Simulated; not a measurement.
# Simulated STM of V monolayer on Mg(0001), started antiferromagnetic, part 3 of 3

What would an STM show on V monolayer on Mg(0001), started antiferromagnetic at several biases?

Plane-wave DFT, PBE, built-in PAW (the session's first sound run).

So far, work function, upper face (eV): step 2 (relaxation) 4.18.

## 3. Images and spectra (continued)

Level of this step: plane-wave DFT, PBE, built-in PAW; Tersoff-Hamann images.

Band density in the ca plane at fractional y = 0.000, with atoms of Mg and V within 0.2 Å of it.

Values in units of 1e-2 Å⁻³, 9 rows by 16 columns, each cell a mean:
```
0.1 0.2 0.2 0.1 0.1 0.1 0.1 0.1 0.7 3.1 0.3 0.0 0.0 0.0 0.0 0.0
0.1 0.1 0.1 0.1 0.1 0.1 0.1 0.0 0.1 0.4 0.1 0.0 0.0 0.0 0.0 0.0
0.1 0.1 0.1 0.1 0.1 0.1 0.1 0.0 0.1 0.3 0.1 0.0 0.0 0.0 0.0 0.0
0.1 0.1 0.1 0.1 0.1 0.1 0.1 0.1 0.5 2.7 0.3 0.0 0.0 0.0 0.0 0.0
0.1 0.2 0.2 0.1 0.1 0.1 0.1 0.1 1.0 5.3 0.4 0.0 0.0 0.0 0.0 0.0
0.1 0.2 0.1 0.1 0.1 0.1 0.1 0.1 0.3 1.2 0.2 0.0 0.0 0.0 0.0 0.0
0.1 0.1 0.1 0.1 0.1 0.1 0.1 0.0 0.1 0.2 0.1 0.0 0.0 0.0 0.0 0.0
0.1 0.1 0.1 0.1 0.1 0.1 0.1 0.1 0.2 0.9 0.2 0.0 0.0 0.0 0.0 0.0
0.1 0.2 0.2 0.1 0.1 0.1 0.1 0.1 0.9 5.1 0.4 0.0 0.0 0.0 0.0 0.0
```
Columns run along c (16.0 Å, from fractional 0.35 to 0.93 of the cell), rows up along a (6.4 Å). Atoms in or near the plane, at fractional coordinates: Mg at (0.50, 0.00), Mg at (0.50, 0.50), V at (0.68, 0.01), V at (0.68, 0.51).

Band density in the ca plane at fractional y = 0.000, with atoms of Mg and V within 0.2 Å of it.

Ten steps, logarithmic in the rise over the least value, from '0' (0.00 Å⁻³) to '9' (0.72 Å⁻³), each cell a mean:
```
11122111111110111111123579864210000000000000
11111111111101111111112356543210000000000000
11111111111111111111111223332210000000000000
11111111111111111110011122222110000000000000
11111111111111111110011122222110000000000000
11111111111111111111111233332210000000000000
11111111111101111111112356653210000000000000
11122111111110111111113579864210000000000000
11122111111111111111123589974310000000000000
11112111111010111111112467753210000000000000
11111111111111111111111234433210000000000000
11111111111111111110011122222110000000000000
11111111111111111110001122222110000000000000
11111111111111111111111123322110000000000000
11111111111111111111111245543210000000000000
11111111111000111111112468764210000000000000
11122111111111111111123589974311000000000000
```
Columns run along c (16.0 Å, from fractional 0.35 to 0.93 of the cell), rows up along a (6.4 Å). Atoms in or near the plane, at fractional coordinates: Mg at (0.50, 0.00), Mg at (0.50, 0.50), V at (0.68, 0.01), V at (0.68, 0.51).

By hand: a state at energy E under a flat barrier decays with κ = 0.512 √(barrier in eV) Å⁻¹. For the window at +0.05 V the mean barrier is 4.21 − (+0.03) = 4.19 eV, so κ = 1.05 Å⁻¹ for states at the zone centre; the fit gives 1.16 Å⁻¹. It is larger, as for states with momentum along the surface, which decay faster.

Over the biases and setpoints the corrugation runs from 0.011 to 0.19 Å.

## 4. A changed input

A run with a changed input: it repeats the earlier run that gave the images with kpoints.mp_grid.grid from [12, 24, 1] to [3, 6, 1]; its output block differs too.

The input, input.yaml:

```yaml
crystal:
  lattice:
    - [6.42, 0.0, 0.0]
    - [1.605, 2.7799415461, 0.0]
    - [0.0, 0.0, 27.42608]
  atoms:
    - { symbol: Mg, position: [0.0, 0.0, 0.3099239848] }
    - { symbol: Mg, position: [0.5, 0.0, 0.3099239848] }
    - { symbol: Mg, position: [0.33333333, 0.66666667, 0.4049619924] }
    - { symbol: Mg, position: [0.83333333, 0.66666667, 0.4049619924] }
    - { symbol: Mg, position: [-0.0004422832, 0.0004422832, 0.5015958464] }
    - { symbol: Mg, position: [0.4995577682, 0.0004422318, 0.5015958381] }
    - { symbol: Mg, position: [0.3313377186, 0.6686622814, 0.5975279975] }
    - { symbol: Mg, position: [0.8313379166, 0.6686620834, 0.597528086] }
    - { symbol: V, position: [0.0064557311, -0.0064557311, 0.6808108298], spin: 3.0 }
    - { symbol: V, position: [0.5064547117, -0.0064547117, 0.6808107903], spin: -3.0 }
magnetization:
  spin_polarized: true
kpoints:
  mp_grid: { grid: [3, 6, 1] }
hamiltonian:
  xc: pbe
scf:
  occupations: { method: fermi_dirac, width: 0.05 }
  convergence: { dr2_threshold: 1.0e-09 }
  n_extra_bands: 22
efield:
  axis: 3
  dipole_correction: true
  ramp_position: 0.97
  ramp_width: 0.06
output:
  band_densities: [{ e_range: [-0.4, 0] }, { e_range: [0, 0.4] }]
  write_potential: true
  write_density: true
  volumetric_format: npy
```

Launch:

```sh
$ dft run input.yaml --threads 4 --pin off --max-ram 6144MiB --backend cpu --events-out ev --progress --plain --runs-dir out
```

Numbers of over 12 decimals in the logs are rounded to 6 here.

The log of the run:

```text
[...]
Crystal: 10 atoms, lattice volume = 489.479 Å³
Basis set: ecut = 420 eV, 9599 PW (Γ)
Bands: 75, of which v1, the nominal top of the filled ones, is band 53 counted from 1 (52 counted from 0)
Symmetry: 2 space group operations
k-points: 8 of 18 (time reversal used)
[...]
Starting moments: Σ|m| = 6 μB on 2 of 10 sites
[...]
SCF iter   1: F=—  HF=-21210.689267 eV  |F-HF|=—  |Δ(HF+E_count)|=         —  Δρ=1.17e-2 (↑1.17e-2 ↓1.17e-2)  dr2=6.56e1  dr2_m=8.67e-2  M=-0.001 μB ∫|m|=6.054 μB  β_m=0.30  ethr=3.10e-3  p=-0.000 e·Å  D=-4.19e-7 V/Å  ΔV_dip=0.00 eV  dr2_dipole=3.67e1  V_vac-E_F(+/−)=5.18/5.18 eV  ⟨swp⟩=9.9  Hψ=6243  notcnv=0  defer=72
[...]
SCF iter  14: F=-21210.294764 eV  HF=-21210.294764 eV  |F-HF|=3.02e-10  |Δ(HF+E_count)|=  1.93e-10  Δρ=9.98e-8 (↑4.61e-8 ↓9.98e-8)  dr2=2.17e-10  dr2_m=1.59e-11  M=0.000 μB ∫|m|=6.832 μB  ethr=1.00e-12  p=-0.043 e·Å  D=-1.60e-2 V/Å  ΔV_dip=0.44 eV  dr2_dipole=8.73e-11  V_vac-E_F(+/−)=4.20/3.76 eV  ⟨swp⟩=15.3  Hψ=5282  notcnv=0
SCF 1 converged in 14 iterations: F = -21210.294764 eV  dr2 = 2.17e-10
[...]
SCF converged after 14 iterations
Magnetization: 0.0000 μB (53.0000 up, 53.0000 down)
Absolute magnetization: 6.8334 μB (∫|ρ↑−ρ↓|, with the PAW one-centre terms)
[...]
Per-site moments (μB) at R_I (Å): [(0.00039702, 1.319268), (-0.000396866, 1.319268), (-0.000603211, 1.319268), (0.000603747, 1.319268), (0.00648174, 1.324125), (-0.00648153, 1.324125), (-0.00644911, 1.201215), (0.00644923, 1.201215), (2.704959, 1.201215), (-2.704960, 1.201215)]
Free energy (F): -21210.294764 eV
[...]
Internal energy: -21210.222718 eV  (E = F + TS)
E sigma→0 (E₀):  -21210.258741 eV
Entropy (-TS):   -0.072046 eV (-7.205 meV/atom)
Fermi energy:    0.883368 eV
Dipole field:    D = -0.016051 V/Å  (p = -0.043417 e·Å, saw-weighted, corrected)
Work function:   Φ+ = 4.2047 eV   Φ− = 3.7645 eV
[...]
--- Band table (eV; the first three rows and the last of 16) ---
  k-point 0 ↑: bands = [... 49 lower, -0.3085, 0.0068, 0.1535, 0.6363, 1.0213, 1.0639, 1.1203, 1.1865, ... 18 higher]
  k-point 1 ↑: bands = [... 49 lower, 0.1210, 0.4371, 0.5531, 0.5770, 0.9048, 1.2630, 1.3668, 1.8902, ... 18 higher]
  k-point 2 ↑: bands = [... 49 lower, 0.1980, 0.3681, 0.5787, 0.8671, 1.1844, 1.3309, 1.8363, 2.1406, ... 18 higher]
  k-point 7 ↓: bands = [... 49 lower, 0.0839, 0.1964, 0.4712, 0.5332, 0.8329, 0.9473, 1.7267, 1.9484, ... 18 higher]
--- Band densities, each state counted as filled ---
  window                                       electrons  max residual (eV)  cut levels
  e_range: [-0.4, 0]                 2.055556 + 2.055556             1.5e-6           0
  e_range: [0, 0.4]                  1.888889 + 1.888889             7.3e-6           0
```

It took 26 s on 4 threads of Arm Neoverse V2, shared host; peak memory 1.4 GiB; 98 s of CPU time.

```tsv
quantity	this run	earlier run	difference
work function, upper face (eV)	4.205	4.214	-0.0090
work function, lower face (eV)	3.765	3.751	0.014
dipole along the normal (e·Å)	-0.04342	-0.04563	0.0022
decay constant at -0.4 V (Å⁻¹)	1.053	1.049	0.0047
corrugation at -0.4 V, setpoint from 2.5 Å (Å)	0.09728	0.06985	0.027
corrugation at -0.4 V, setpoint from 2.5 Å, polarised tip (Å)	0.3599	0.3058	0.054
decay constant at +0.4 V (Å⁻¹)	0.9806	1.030	-0.050
corrugation at +0.4 V, setpoint from 2.5 Å (Å)	0.2070	0.1883	0.019
```

What moves beyond 0.01 in its unit (for the dipole 0.5 % and 5e-5 e·Å, for corrugations under 0.1 Å a tenth of their size): dipole along the normal (+0.00222 e·Å), corrugation at -0.4 V, setpoint from 2.5 Å, polarised tip (+0.0541 Å), decay constant at +0.4 V (-0.0495 Å⁻¹), corrugation at -0.4 V, setpoint from 2.5 Å (+0.0274 Å) and corrugation at +0.4 V, setpoint from 2.5 Å (+0.0188 Å), among others.

The change shows in the results, which are not taken further.

## 5. The same run with other settings

An input spoilt on purpose, to show how the run answers: it repeats the earlier run that gave the images with kpoints.mp_grid.grid from [12, 24, 1] to [1, 1, 1], and scf.max_iter set to 100; its output block differs too.

Changes to input.yaml since step 4:

```diff
@@ -19,3 +19,3 @@
 kpoints:
-  mp_grid: { grid: [3, 6, 1] }
+  mp_grid: { grid: [1, 1, 1] }
 hamiltonian:
@@ -26,2 +26,3 @@
   n_extra_bands: 22
+  max_iter: 100
 efield:
```

The log of the run:

```text
[...]
Crystal: 10 atoms, lattice volume = 489.479 Å³
Basis set: ecut = 420 eV, 9599 PW (Γ)
Bands: 75, of which v1, the nominal top of the filled ones, is band 53 counted from 1 (52 counted from 0)
Symmetry: 2 space group operations
k-points: 1
[...]
Starting moments: Σ|m| = 6 μB on 2 of 10 sites
[...]
SCF iter   1: F=—  HF=-21222.331678 eV  |F-HF|=—  |Δ(HF+E_count)|=         —  Δρ=1.05e-2 (↑1.05e-2 ↓1.05e-2)  dr2=1.01e1  dr2_m=1.79e-1  M=-0.001 μB ∫|m|=5.904 μB  β_m=0.30  ethr=3.10e-3  p=-0.000 e·Å  D=-4.19e-7 V/Å  ΔV_dip=0.00 eV  dr2_dipole=1.79e0  V_vac-E_F(+/−)=5.78/5.78 eV  ⟨swp⟩=8.0  Hψ=758  notcnv=0  defer=6
[...]
SCF iter   2: F=—  HF=-21222.132903 eV  |F-HF|=—  |Δ(HF+E_count)|=   1.99e-1  Δρ=8.45e-3 (↑8.45e-3 ↓8.45e-3)  dr2=4.02e0  dr2_m=1.54e-1  M=-0.000 μB ∫|m|=5.953 μB  β_m=0.30  ethr=3.10e-3  p=0.022 e·Å  D=8.12e-3 V/Å  ΔV_dip=-0.22 eV  dr2_dipole=2.61e-1  V_vac-E_F(+/−)=5.32/5.54 eV  ⟨swp⟩=2.0  Hψ=192  notcnv=0  defer=18  κ⁻¹=1.0e0(r=1)
[...]
spin=Collinear: Resta preconditioning applied to the charge; magnetization (m = ρ↑ − ρ↓) channel mixes plain (no charge-response kernel on spin).
density mixer auto → broyden: gapped, with many states about μ (density of states about μ 2.43 of a free-electron gas's, 62 screened modes)
SCF iter   3: F=—  HF=-21222.287455 eV  |F-HF|=—  |Δ(HF+E_count)|=   1.55e-1  Δρ=8.36e-3 (↑8.36e-3 ↓8.35e-3)  dr2=4.35e1  dr2_m=7.26e-2  M=-0.001 μB ∫|m|=6.275 μB  β_m=0.30  ethr=3.10e-3  p=0.101 e·Å  D=3.74e-2 V/Å  ΔV_dip=-1.03 eV  dr2_dipole=3.02e1  V_vac-E_F(+/−)=4.21/5.23 eV  ⟨swp⟩=2.0  Hψ=178  notcnv=0  defer=20  κ⁻¹=2.2e-2(r=2)
[...]
SCF iter  34: F=-21222.307205 eV  HF=-21222.307205 eV  |F-HF|=2.66e-10  |Δ(HF+E_count)|=  4.00e-10  Δρ=9.26e-8 (↑9.26e-8 ↓9.08e-8)  dr2=2.17e-10  dr2_m=1.91e-11  M=0.000 μB ∫|m|=7.207 μB  ethr=1.00e-12  p=0.001 e·Å  D=4.09e-4 V/Å  ΔV_dip=-0.01 eV  dr2_dipole=8.65e-11  V_vac-E_F(+/−)=4.68/4.69 eV  ⟨swp⟩=12.0  Hψ=713  notcnv=0
SCF 1 converged in 34 iterations: F = -21222.307205 eV  dr2 = 2.17e-10
[...]
this state was not tested for a lower state beside it, because the mixer in use, unlike msr1, does not test its closes by its own steps (another_mixer; see scf.mixing.algorithm and scf.lower_state_search)
SCF converged after 34 iterations
Magnetization: 0.0000 μB (53.0000 up, 53.0000 down)
Absolute magnetization: 7.2195 μB (∫|ρ↑−ρ↓|, with the PAW one-centre terms)
[...]
Per-site moments (μB) at R_I (Å): [(0.00475323, 1.319268), (-0.0047519, 1.319268), (0.032980, 1.319268), (-0.032980, 1.319268), (0.029739, 1.324125), (-0.029738, 1.324125), (0.00564622, 1.201215), (-0.00564623, 1.201215), (2.480520, 1.201215), (-2.480523, 1.201215)]
Free energy (F): -21222.307205 eV
[...]
Internal energy: -21222.258798 eV  (E = F + TS)
E sigma→0 (E₀):  -21222.283002 eV
Entropy (-TS):   -0.048407 eV (-4.841 meV/atom)
Fermi energy:    0.215529 eV
Dipole field:    D = 0.000417 V/Å  (p = 0.001128 e·Å, saw-weighted, corrected)
Work function:   Φ+ = 4.6764 eV   Φ− = 4.6878 eV
[...]
--- Band table (eV) ---
  k-point 0 ↑: bands = [... 49 lower, -0.4627, -0.1125, 0.0350, 0.0380, 0.3590, 0.5360, 0.6149, 0.9946, ... 18 higher]
  k-point 0 ↓: bands = [... 49 lower, -0.4627, -0.1125, 0.0350, 0.0380, 0.3590, 0.5360, 0.6149, 0.9946, ... 18 higher]
--- Band densities, each state counted as filled ---
  window                                       electrons  max residual (eV)  cut levels
  e_range: [-0.4, 0]                 3.000000 + 3.000000             8.7e-7           0
  e_range: [0, 0.4]                  3.000000 + 3.000000             1.8e-6           0
```

Wall time 5.2 s (4 threads); peak memory 0.63 GiB; 19 s of CPU time.

```tsv
quantity	this run	earlier run	difference
dipole along the normal (e·Å)	0.001128	-0.04563	0.047
decay constant at -0.4 V (Å⁻¹)	1.023	1.049	-0.026
corrugation at -0.4 V, setpoint from 2.5 Å (Å)	0.2729	0.06985	0.20
corrugation at -0.4 V, setpoint from 2.5 Å, polarised tip (Å)	0.5656	0.3058	0.26
decay constant at +0.4 V (Å⁻¹)	0.9679	1.030	-0.062
corrugation at +0.4 V, setpoint from 2.5 Å (Å)	0.1574	0.1883	-0.031
```

What moves beyond 0.01 in its unit (for the dipole 0.5 % and 5e-5 e·Å, for corrugations under 0.1 Å a tenth of their size): dipole along the normal (+0.0468 e·Å), corrugation at -0.4 V, setpoint from 2.5 Å (+0.203 Å), corrugation at -0.4 V, setpoint from 2.5 Å, polarised tip (+0.26 Å), decay constant at +0.4 V (-0.0622 Å⁻¹) and corrugation at +0.4 V, setpoint from 2.5 Å (-0.0309 Å), among others.

The fault (one k-point for a small cell) shows in the results, which are not taken further.

## 6. What came out

| Item | Value |
| --- | --- |
| work function | 4.21 eV |
| filled states, sample bias -0.05 V, setpoint the mean density at 2.5 Å | corrugation 0.074 Å, highest 0.9 Å off the nearest upper atom (V) |
| filled states, sample bias -0.05 V, setpoint the mean density at 4 Å | corrugation 0.020 Å, highest over Mg |
| filled states, sample bias -0.4 V, setpoint the mean density at 2.5 Å | corrugation 0.070 Å, highest over V |
| filled states, sample bias -0.4 V, setpoint the mean density at 4 Å | corrugation 0.011 Å, highest 0.9 Å off the nearest upper atom (Mg) |
| filled states, sample bias -1.2 V, setpoint the mean density at 2.5 Å | corrugation 0.030 Å, highest 0.8 Å off the nearest upper atom (Mg) |
| filled states, sample bias -1.2 V, setpoint the mean density at 4 Å | corrugation 0.019 Å, highest 0.9 Å off the nearest upper atom (Mg) |
| empty states, sample bias +0.05 V, setpoint the mean density at 2.5 Å | corrugation 0.098 Å, highest over V |
| empty states, sample bias +0.05 V, setpoint the mean density at 4 Å | corrugation 0.045 Å, highest 0.9 Å off the nearest upper atom (Mg) |
| empty states, sample bias +0.4 V, setpoint the mean density at 2.5 Å | corrugation 0.19 Å, highest over V |
| empty states, sample bias +0.4 V, setpoint the mean density at 4 Å | corrugation 0.033 Å, highest over V |
| empty states, sample bias +1.2 V, setpoint the mean density at 2.5 Å | corrugation 0.15 Å, highest over V |
| empty states, sample bias +1.2 V, setpoint the mean density at 4 Å | corrugation 0.024 Å, highest over V |

The bright spots lie over a point to the side of V or, by bias and height, over Mg or, by bias and height, over V or, by bias and height, over a point to the side of Mg in the filled states and over V or, by bias and height, over a point to the side of Mg in the empty states, with corrugations from 0.011 to 0.19 Å. Between 3 and 5 Å the density falls as exp(−2κz) with κ from 0.98 to 1.16 Å⁻¹, so the current drops by a factor of 7.1 to 10 per ångström. A spin-polarised tip changes the corrugation; over all biases run the largest change is from 0.070 to 0.31 Å. Atoms of opposite moment, alike to a plain tip, then look different. Windows of 0.1 eV or less hold few states of the mesh, so their images are sensitive to sampling. The Tersoff-Hamann model takes an s-wave tip and leaves out forces between tip and sample. Images nearer than 3 Å are at the edge of what it can describe. The in-plane cell was held at the value typed in, not relaxed. The magnetic order is the one reached from the typed start; other orders were not compared.

[Logs are printed without paths, hosts, clocks, repeated set-up lines and the standing remarks that a program may print on its own settings, such as how far it seeks lower states.]

[Hosts, paths, dates, database ids (printed as entryN), source tags and the programs' standing remarks are cut or masked in the printed files.]
